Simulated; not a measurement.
Entries from a set of simulations; values are calculated unless marked as measured.

```json
{"subject": "ZrTeSe monolayer, Janus: phonons and vibrational spectra", "lattice_ang": [[3.8086, -0.0, 0.0], [-1.9043, 3.2983, -0.0], [0.0, 0.0, 30.0]], "atoms": [["Zr", 1.0, 1.0, 0.3367], ["Se", 0.3333, 0.6667, 0.3863], ["Te", 0.6667, 0.3333, 0.2736]], "method": "DFT PBEsol, scalar-relativistic, plane waves, PAW", "program": "unnamed code", "settings_of_one_run": "cutoff 420 eV, 12×12×1 k-mesh, 3×3×1 q-mesh, Methfessel-Paxton occupations, smearing width 0.15 eV", "cost": "5 runs, 9.4 min in all on 8 threads of Arm Neoverse N1, shared host (the runs of this entry)", "notes": "Values taken over the cell’s volume include its vacuum. The program’s warnings: vibrations at or below zero. With no gap, or one that is small against the smearing, the frequencies hang on the k mesh and the smearing, most of all near Kohn anomalies. In a sheet or slab the interpolated bending branch near Γ is rough, since the rotational sum rule isn’t imposed. A semilocal functional can close a gap that the real compound would have, so the metallic treatment may be an artefact of the level. Spin-orbit coupling is left out, which can matter for the heavy elements here. The starting cell was built on a prototype and not taken from a measurement. These are harmonic frequencies at zero temperature: anharmonic shifts, linewidths and thermal expansion are left out.", "results": {"space_group_after_relaxation_within_0p01_a": "P3m1", "area_per_atom": "4.19 Å²", "electronic_character": "no gap on this mesh", "highest_optical_mode_at_the_zone_centre_no_lo_to_term": "247 cm⁻¹", "lowest_optical_zone_centre_mode": "97.3 cm⁻¹", "lowest_mode_on_the_q_mesh_acoustic_modes_at_gamma_apart": "48.0 cm⁻¹", "highest_frequency_on_the_path_or_at_a_solved_wavevector": "247 cm⁻¹", "imaginary_modes_on_the_3x3x1_q_mesh": "none"}}
```

[Logs are printed without paths, hosts, clocks, repeated set-up lines and the standing remarks that a program may print on its own settings, such as how far it seeks lower states.]

[Hosts, paths, dates, database ids (printed as entryN), source tags and the programs' standing remarks are cut or masked in the printed files.]
